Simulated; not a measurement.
# Electron–phonon scattering in MnSe (Fm-3m), part 2 of 5

Question: is the lattice of MnSe (Fm-3m) stable, and if so, what are its coupling constant and resistivity?

DFT PBEsol, scalar-relativistic, plane waves, PAW; PAW set soft_1.

So far. Step 2 (Relaxation): The largest force is now zero by symmetry and the largest stress component 0.028 GPa. Step 3 (Relaxing cell and atoms): The largest force is now zero by symmetry and the largest stress component 0.028 GPa, small enough for phonons. The relaxed cell has a = 5.223 Å (conventional setting).

### Step 4. Lattice stability: q 2×2×2, k 6×6×6

Before any scattering is computed, the phonons show whether the structure is a minimum.

input.yaml reads:

```yaml
crystal:
  lattice:
    - [0.0, 2.6117110504, 2.6117110504]
    - [2.6117110504, 0.0, 2.6117110504]
    - [2.6117110504, 2.6117110504, 0.0]
  atoms:
    - { symbol: Mn, position: [0.0, 0.0, 0.0], spin: 4.28 }
    - { symbol: Se, position: [0.5, 0.5, 0.5] }
kpoints:
  mp_grid: { grid: [6, 6, 6] }
hamiltonian:
  xc: pbesol
  pseudopotentials: { kind: paw, paw: { folder: soft_1 }, xc_functional: pbe }
scf:
  occupations: { method: gaussian, width: 0.15 }
output:
  eigenvalues: true
  populations: true
magnetization:
  spin_polarized: true
phonons:
  method: dfpt
  qmesh: [2, 2, 2]
  temperatures: { t_max: 1000, t_step: 50 }
  qpath:
    path:
      - [[0.0, 0.0, 0.0], [0.5, 0.0, 0.5], [0.625, 0.25, 0.625]]
      - [[0.375, 0.375, 0.75], [0.0, 0.0, 0.0], [0.5, 0.5, 0.5], [0.5, 0.25, 0.75], [0.5, 0.0, 0.5]]
    npoints: 10
```

On the command line:

```sh
$ dft run input.yaml --threads 4 --pin off --max-ram 12288MiB --backend cpu --events-out ev --progress --plain --runs-dir out
```

Numbers of over 12 decimals in the logs are rounded to 6 here.

The program printed:

```text
[...]
Crystal: 2 atoms, lattice volume = 35.629 Å³
Basis set: ecut = 420 eV, 725 PW (Γ), exchange–correlation on 50×50×50 points (8 copies of the dense FFT grid, shifted against one another)
Bands: 22, of which v1, the nominal top of the filled ones, is band 16 counted from 1 (15 counted from 0)
Symmetry: 48 space group operations
[...]
k-points: 16 of 216
[...]
Starting moments: Σ|m| = 4.28 μB on 1 of 2 sites
[...]
SCF 1 converged in 11 iterations: F = -9293.469167 eV  dr2 = 3.37e-10
[...]
a single point of the input's cell can leave the moments in the input for a lower state (scf.lower_state_search): this run first made a single point of its cell. This run's own SCFs start from the density of the state that the single point found, with the moments in the input. The single point stayed on the moments in the input.
[...]
Stability of the state it starts from, as read at its close in the collinear treatment: not read negative (Ritz values of 1 − χ₀K, real part plus size of imaginary part, from 0.96 to 1.0, by its mixing steps under the symmetry group of the SCF that read it); its run was given moments
[...]
SCF iter   4: F=-9293.469167 eV  HF=-9293.469167 eV  |F-HF|=5.46e-12  |Δ(HF+E_count)|=  1.27e-11  Δρ=1.30e-7 (↑2.50e-8 ↓1.30e-7)  dr2=8.34e-12  dr2_m=1.28e-12  M=4.435 μB ∫|m|=4.437 μB  ethr=1.00e-12  ⟨swp⟩=3.4  Hψ=2601  notcnv=0
SCF 2 converged in 4 iterations: F = -9293.469167 eV  dr2 = 8.34e-12
[...]
SCF iter   2: F=-9293.469167 eV  HF=-9293.469167 eV  |F-HF|=3.64e-12  |Δ(HF+E_count)|=  1.82e-10  Δρ=7.79e-8 (↑7.79e-8 ↓4.12e-8)  dr2=2.63e-12  dr2_m=2.00e-13  M=4.435 μB ∫|m|=4.437 μB  ethr=1.00e-12  ⟨swp⟩=2.8  Hψ=3022  notcnv=0
SCF 3 converged in 2 iterations: F = -9293.469167 eV  dr2 = 2.63e-12
phonons: the bands overlap, so this run is a metal and interpolates without the dipole-dipole term. If the crystal is really an insulator or semiconductor, its LO-TO splitting is missing
NSCF: frozen V_eff on 16 k-points
[...]
DFPT response loops at q = (0, 0, 0) (fractional): preconditioner auto → Kerker (q_TF=auto, 2.666 Å⁻¹) (partly filled bands, converged f_vac=0.000); β = 1.00, the filter's whole step (`scf.mixing.beta` (0.30) is not read by the response loops under this deck's `scf.mixing.preconditioner`; to damp them name `kerker` or `kerker_dos`, under which they read `scf.mixing.beta`, and type it under 1.00, their step now; both keys bind the ground state too); Anderson in place of MSR1
[...]
SCF converged after 4 iterations
Magnetization: 4.4347 μB (17.7173 up, 13.2827 down)
Absolute magnetization: 4.4352 μB (∫|ρ↑−ρ↓|, with the PAW one-centre terms)
[...]
Per-site moments (μB) at R_I (Å): [(3.994733, 1.07733080829), (0.091627, 1.07733080829)]
Free energy (F): -9293.469167 eV
[...]
Internal energy: -9293.462160 eV  (E = F + TS)
E sigma→0 (E₀):  -9293.465663 eV
Entropy (-TS):   -0.007007 eV (-3.504 meV/atom)
Fermi energy:    12.634525 eV
[...]
--- Band table (eV; the first three rows and the last of 32) ---
  k-point 0 ↑: bands = [... 12 lower, 9.2625, 9.3671, 9.3671, 11.1254, 11.1254, 11.1254, 14.5530, 21.2945, ... 2 higher]
  k-point 1 ↑: bands = [... 12 lower, 8.7023, 9.4056, 9.4056, 10.1658, 11.9181, 11.9181, 16.0848, 19.6875, ... 2 higher]
  k-point 2 ↑: bands = [... 12 lower, 7.9495, 9.6770, 9.6770, 10.0989, 13.0327, 13.0327, 15.8269, 18.7034, ... 2 higher]
  k-point 15 ↓: bands = [... 12 lower, 8.4793, 12.7712, 13.5191, 13.7685, 13.9196, 13.9951, 17.0211, 19.9211, ... 2 higher]
--- Phonons (Γ-DFPT): 2 representative perturbations + reference (Σ response iterations 10) ---
  ASR residual: 1.254e-4 → 0.000e0 eV/Å²; symmetrization residual: 3.073e-10 eV/Å²
  ASR residual per site (eV/Å²): 1.25e-4 2.03e-5
  Γ frequencies (cm⁻¹): 0.00 0.00 0.00 194.09 194.09 194.09
--- Phonons (arbitrary-q DFPT): 3 irreducible q on the 2×2×2 mesh ---
  q = [0.0000, 0.0000, 0.0000] (star 1, of the zone-centre solve; hermiticity 1.37e-10, symmetrization 5.59e-12): -0.00 0.00 0.00 194.09 194.09 194.09
  q = [0.0000, 0.0000, -0.5000] (star 4, 2 solved perturbations on 68 of 216 k-point pairs; hermiticity 2.34e-13, symmetrization 2.69e-12): 118.90 118.90 148.08 148.08 172.47 193.79
  q = [0.0000, -0.5000, -0.5000] (star 3, 4 solved perturbations in 152 linear systems a pass and spin channel, the states on 46 of 216 k-point pairs; hermiticity 3.13e-7, symmetrization 8.39e-13): 60.04 60.04 85.86 200.29 200.29 209.81
  sum rule: each row above includes the acoustic sum rule's correction from the zone centre's row sums; it moved no ω² by more than (0.79 cm⁻¹)²
  mesh force constants: q→R imaginary residual 4.44e-17; ASR residual 1.254e-4 → 0.000e0 eV/Å²; symmetrization residual 5.329e-15 eV/Å²
  interpolated dispersion: 62 rows × 6 modes
  density of states and harmonic sums: on the 20×20×20 q-mesh, interpolated from the force constants of a 2×2×2 supercell (no non-analytic term)
  largest difference from the sums on the solved wave vectors: F 7.77e-2 eV, S 1.10e-4 and C_V 3.23e-5 eV/K
  zero-point energy: 0.052710 eV/cell   skipped modes (ω ≤ 0): 3   left out of the sums: 6.25e-5 of the cell's modes: C_V's classical limit lies that fraction below 3 k_B per atom; for a crystal, a wire or a layer, F and S can be off by more, and a phonons.interpolated_qmesh denser along its periods is the remedy for the sampling
--- Löwdin populations: 2 sites ---
  site symbol       q [e]    m [muB]
     0     Mn     14.1115     4.2323
     1     Se     16.7162     0.1686
  spilling = 0.005560 (of n_electrons = 31.000000)
```

Elapsed: 13 s, on 4 threads of Intel Xeon 6975P-C (Granite Rapids), shared host; peak memory 0.86 GiB; 41 s of CPU time.

The column dr2 measures how far the density is from self-consistency, as an energy; F and HF (Harris–Foulkes) agree once it is small.

This step gave:

```
magnetization                                                                  : 4.435 μB
absolute magnetization                                                         : 4.435 μB
site moments                                                                   : 3.995, 0.09163 μB
zero point energy                                                              : 0.05271 eV/cell
share of imaginary modes in the plain interpolation between solved wavevectors : 0
highest frequency, solved or plainly interpolated                              : 209.8 cm⁻¹
Debye temperature (second moment)                                              : 280 K
```

Solved on the 2×2×2 mesh alone; all other wavevectors are interpolated. Phonon branches along the path, in cm⁻¹:

```tsv
point	branch 1	branch 2	branch 3	branch 4	branch 5	branch 6
Γ	0	0	0	194	194	194
halfway	46	46	147	154	198	198
X	60	60	86	200	200	210
halfway	67	78	86	195	199	209
U	84	85	112	181	195	207
jump to K	84	85	112	181	195	207
halfway	53	98	136	159	185	200
Γ	0	0	0	194	194	194
halfway	69	69	112	179	179	200
L	119	119	148	148	172	194
halfway	98	99	144	156	193	196
W	78	78	146	152	205	205
halfway	67	85	96	187	202	208
X	60	60	86	200	200	210
```

The phonon branches as a text plot (rows in cm⁻¹):

```
    205 |           ************                         ********
    197 |******************     *************************      **
    188 | **     *      ** *    *****    ***         *        *
    179 |   *             * ****  **        *      **        *
    170 |    ** *          *     *           *  ***         *
    162 |                    ** *             **           *
    153 |      *            *  *                * *********
    144 |      *            ****              *  **********
    135 |       *          *    *                          *
    127 |    **              **              *
    118 |        *             * *              ****        *
    109 |                 * *               *  *    *        *
    101 |         **     * *    *                    **
     92 |   *       *   *         **       *  *        *
     83 |            *******     *           *          ** ******
     74 |              **   *             *               ***
     66 |  *          **     ***            *                ****
     57 |        *****          * ***      *                    *
     48 |      **                        *
     39 |    **                  *  *     *
     31 | * *                     ** *   *
     22 |  *                        **  *
     13 | *                          *  *
      4 |*                            **
         Γ           X  U|K            Γ         L        W     X
```

Lowest modes at the softest wavevector of the mesh. Modes at q = (0.500, 0.000, 0.500), with each element's share of the kinetic energy:

```tsv
mode	frequency (cm⁻¹)	Mn %	Se %
1	60.0	51	49
2	60.0	51	49
3	85.9	63	37
4	200.3	49	51
5	200.3	49	51
6	209.8	37	63
```

Displacements in mode 1 (60.0 cm⁻¹), the largest set to 1, in the home cell:
```
Mn1  0.19  0.00  1.00
Se2 -0.15  0.00 -0.81
```

Displacements in mode 6 (209.8 cm⁻¹), the largest set to 1, in the home cell:
```
Mn1  0.00  0.93  0.00
Se2  0.00 -1.00  0.00
```

Among the solved wavevectors the lowest mode, translations apart, is 60 cm⁻¹, so these are real on this k mesh.

### Step 5. Electron–phonon run: q 2×2×2, k 6×6×6, scattering 8×8×8

A first run on coarse meshes.

Changes to input.yaml since step 4:

```diff
@@ -29 +29,5 @@
     npoints: 10
+  electrical_resistivity:
+    mesh: [8, 8, 8]
+    temperatures: [20.0, 50.0, 77.0, 100.0, 150.0, 200.0, 300.0, 400.0, 600.0, 800.0]
+  electron_occupations: "off"
```

The program printed:

```text
[...]
Crystal: 2 atoms, lattice volume = 35.629 Å³
Basis set: ecut = 420 eV, 725 PW (Γ), exchange–correlation on 50×50×50 points (8 copies of the dense FFT grid, shifted against one another)
Bands: 22, of which v1, the nominal top of the filled ones, is band 16 counted from 1 (15 counted from 0)
Symmetry: 48 space group operations
[...]
k-points: 16 of 216
[...]
Starting moments: Σ|m| = 4.28 μB on 1 of 2 sites
[...]
SCF 1 converged in 11 iterations: F = -9293.469167 eV  dr2 = 3.37e-10
[...]
SCF iter   4: F=-9293.469167 eV  HF=-9293.469167 eV  |F-HF|=5.46e-12  |Δ(HF+E_count)|=  1.27e-11  Δρ=1.30e-7 (↑2.50e-8 ↓1.30e-7)  dr2=8.34e-12  dr2_m=1.28e-12  M=4.435 μB ∫|m|=4.437 μB  ethr=1.00e-12  ⟨swp⟩=3.4  Hψ=2601  notcnv=0
SCF 2 converged in 4 iterations: F = -9293.469167 eV  dr2 = 8.34e-12
[...]
SCF iter   2: F=-9293.469167 eV  HF=-9293.469167 eV  |F-HF|=3.64e-12  |Δ(HF+E_count)|=  1.82e-10  Δρ=7.79e-8 (↑7.79e-8 ↓4.12e-8)  dr2=2.63e-12  dr2_m=2.00e-13  M=4.435 μB ∫|m|=4.437 μB  ethr=1.00e-12  ⟨swp⟩=2.8  Hψ=3022  notcnv=0
SCF 3 converged in 2 iterations: F = -9293.469167 eV  dr2 = 2.63e-12
[...]
SCF iter   4: F=-9293.469167 eV  HF=-9293.469167 eV  |F-HF|=3.64e-12  |Δ(HF+E_count)|=  1.27e-11  Δρ=1.30e-7 (↑2.51e-8 ↓1.30e-7)  dr2=8.28e-12  dr2_m=1.29e-12  M=4.435 μB ∫|m|=4.437 μB  ethr=1.00e-12  ⟨swp⟩=1.2  Hψ=1552  notcnv=0
SCF 4 converged in 4 iterations: F = -9293.469167 eV  dr2 = 8.28e-12
[...]
SCF converged after 4 iterations
Magnetization: 4.4347 μB (17.7173 up, 13.2827 down)
Absolute magnetization: 4.4352 μB (∫|ρ↑−ρ↓|, with the PAW one-centre terms)
[...]
Per-site moments (μB) at R_I (Å): [(3.994733, 1.07733080829), (0.091627, 1.07733080829)]
Free energy (F): -9293.469167 eV
[...]
Internal energy: -9293.462160 eV  (E = F + TS)
E sigma→0 (E₀):  -9293.465663 eV
Entropy (-TS):   -0.007007 eV (-3.504 meV/atom)
Fermi energy:    12.634525 eV
[...]
--- Band table (eV; the first three rows and the last of 32) ---
  k-point 0 ↑: bands = [... 12 lower, 9.2625, 9.3671, 9.3671, 11.1254, 11.1254, 11.1254, 14.5530, 21.2945, ... 2 higher]
  k-point 1 ↑: bands = [... 12 lower, 8.7023, 9.4056, 9.4056, 10.1658, 11.9181, 11.9181, 16.0848, 19.6875, ... 2 higher]
  k-point 2 ↑: bands = [... 12 lower, 7.9495, 9.6770, 9.6770, 10.0989, 13.0327, 13.0327, 15.8269, 18.7034, ... 2 higher]
  k-point 15 ↓: bands = [... 12 lower, 8.4793, 12.7712, 13.5191, 13.7685, 13.9196, 13.9951, 17.0211, 19.9211, ... 2 higher]
[...]
ASR residual: 1.255e-4 → 0.000e0 eV/Å²; symmetrization residual: 6.833e-11 eV/Å²
  ASR residual per site (eV/Å²): 1.26e-4 2.04e-5
  Γ frequencies (cm⁻¹): 0.00 0.00 0.00 194.09 194.09 194.09
--- Phonons (arbitrary-q DFPT): 3 irreducible q on the 2×2×2 mesh ---
[...]
interpolated dispersion: 62 rows × 6 modes
[...]
--- Electrical resistivity: potentials and phonons of a 2×2×2 supercell ---
  scattering by harmonic phonons alone, with no dipole-dipole term; scattering by other electrons, impurities, surfaces and spin disorder is left out, and so is spin–orbit coupling
  the resistivity is that of a variational response, whose dependence on the energy is improved iteratively
  at the Fermi level of each mesh (of a tensor a third of its trace):
           mesh   spin    states/(eV spin)  plasma energy (eV)         λ      λ_tr    ħω_log (meV)
          8×8×8     up              0.4634              4.5558    0.4696    0.4910          13.074
          8×8×8   down              0.6598              3.0992    0.3873    0.4838          15.268
          4×4×4     up              0.3307              3.3893    0.3084    0.4120          13.177
          4×4×4   down              0.5446              2.5920    0.2754    0.3491          15.645
  resistivity on the deck's mesh, µΩ·cm:
     T (K)       trace/3  mesh converged            xx            yy            zz    lowest order   relaxation time
     20.00     4.1023e-2              no     4.1023e-2     4.1023e-2     4.1023e-2       6.5422e-2         4.8221e-2
     50.00     9.9913e-1              no     9.9913e-1     9.9913e-1     9.9913e-1        1.2524e0          1.0649e0
     77.00      2.7693e0              no      2.7693e0      2.7693e0      2.7693e0        3.1002e0          2.7516e0
    100.00      4.5002e0              no      4.5002e0      4.5002e0      4.5002e0        4.8021e0          4.3387e0
    150.00      8.2274e0              no      8.2274e0      8.2274e0      8.2274e0        8.4692e0          7.7426e0
    200.00      1.1784e1              no      1.1784e1      1.1784e1      1.1784e1        1.2029e1          1.1013e1
    300.00      1.8628e1              no      1.8629e1      1.8628e1      1.8628e1        1.8971e1          1.7341e1
    400.00      2.5323e1              no      2.5323e1      2.5323e1      2.5323e1        2.5824e1          2.3547e1
    600.00      3.8544e1              no      3.8544e1      3.8543e1      3.8544e1        3.9532e1          3.5807e1
    800.00      5.1727e1              no      5.1727e1      5.1727e1      5.1727e1        5.3425e1          4.8030e1
  mean free path at 20 K (of a tensor a third of its trace): 3103 nm by what each carries, 2575 by the Fermi surface alone
  Hall coefficient in a weak field at 20 K (a third of the trace): -4.911e-11 m³/C (how far it moves between the two finest meshes is not known); by each state's relaxation time: -6.862e-11 m³/C; by a constant relaxation time: 8.649e-11 m³/C
[...]
the resistivity times a path that all electrons share, by the Fermi surface of the deck's mesh alone (a third of the trace): 1.056e-15 Ω·m²
  not converged in the mesh (λ; λ_tr; the resistivity at 20 K by 28.45 %; the resistivity at 50 K by 20.43 %; the resistivity at 77 K by 23.65 %; the resistivity at 100 K by 25.16 %; the resistivity at 150 K by 26.40 %; the resistivity at 200 K by 27.33 %; the resistivity at 300 K by 29.19 %; the resistivity at 400 K by 30.54 %; the resistivity at 600 K by 32.13 %; the resistivity at 800 K by 31.37 %): between neighb [...]
  vibrations of 8 cells: unjudged by the run; compare a larger repeat
  the changes of the potential over all sites missed a rigid shift's by 0.00 % (the site terms' by 0.00 %)
  between the force constants' wavevectors the phonons are obtained by Fourier interpolation alone: phonons.electron_occupations is off
--- Löwdin populations: 2 sites ---
  site symbol       q [e]    m [muB]
     0     Mn     14.1115     4.2323
     1     Se     16.7162     0.1686
  spilling = 0.005560 (of n_electrons = 31.000000)
```

Wall time 26 s (4 threads); peak memory 0.85 GiB.

Numbers from this step:

```
resistivity at 300 K                            : 18.63 μΩ cm
resistivity times mean free path                : 10.56, 10.56, 10.56 × 10⁻¹⁶ Ω m² (xx, yy, zz)
coupling λ by branch                            : 0.0868, 0.0938, 0.0911, 0.0596, 0.0466, 0.0433 (branches by rank of frequency)
coupling constant λ, spin up                    : 0.4696
coupling constant λ, spin down                  : 0.3873
log mean phonon energy ħω_log, spin up          : 13.07 meV
log mean phonon energy ħω_log, spin down        : 15.27 meV
density of states at the Fermi level, spin up   : 0.4634 states/eV a spin and cell
density of states at the Fermi level, spin down : 0.6598 states/eV a spin and cell
transport coupling constant λ_tr, spin up       : 0.491, 0.491, 0.491 (xx, yy, zz)
transport coupling constant λ_tr, spin down     : 0.4838, 0.4838, 0.4838 (xx, yy, zz)
Drude plasma energy, spin up                    : 4.556, 4.556, 4.556 eV (xx, yy, zz)
Drude plasma energy, spin down                  : 3.099, 3.099, 3.099 eV (xx, yy, zz)
```

One curve a spin channel. Eliashberg function α²F against phonon energy:

```tsv
phonon energy (meV)	α²F up	α²F tr up	α²F down	α²F tr down
1	0	0	0	0
2	2.3e-4	1.0e-4	2.0e-4	3.4e-5
3	9.8e-4	4.3e-4	9.5e-4	2.3e-4
4	0.00616	0.00327	0.00589	0.00183
5	0.0102	0.00724	0.00901	0.00429
6	0.0276	0.0236	0.0237	0.0159
7	0.0402	0.0351	0.0314	0.0252
8	0.154	0.0986	0.0637	0.0564
9	0.178	0.134	0.0841	0.0807
10	0.212	0.176	0.104	0.104
11	0.218	0.188	0.101	0.107
12	0.203	0.201	0.105	0.123
13	0.203	0.225	0.116	0.150
14	0.199	0.243	0.126	0.169
15	0.117	0.132	0.0946	0.130
16	0.139	0.166	0.131	0.191
17	0.204	0.270	0.194	0.297
18	0.0369	0.0568	0.0451	0.0713
19	0.00230	0.00360	0.00509	0.00838
20	0.173	0.246	0.377	0.593
21	0.119	0.162	0.215	0.305
22	0.118	0.155	0.281	0.417
23	0.148	0.188	0.262	0.341
24	0.193	0.245	0.276	0.330
25	0.450	0.578	0.361	0.409
```

By its own test the run is not converged in the mesh. λ = 0.421 and 18.6 μΩ cm at 300 K. The run's own test puts 29 % between its two finest meshes on the component of the resistivity at 300 K that moves most, so it is not converged. By the run's own test λ of one spin channel moves by 34 % between its two finest scattering meshes.

[end of part 2 of 5]

[Logs are printed without paths, hosts, clocks, repeated set-up lines and the standing remarks that a program may print on its own settings, such as how far it seeks lower states.]

[Hosts, paths, dates, database ids (printed as entryN), source tags and the programs' standing remarks are cut or masked in the printed files.]
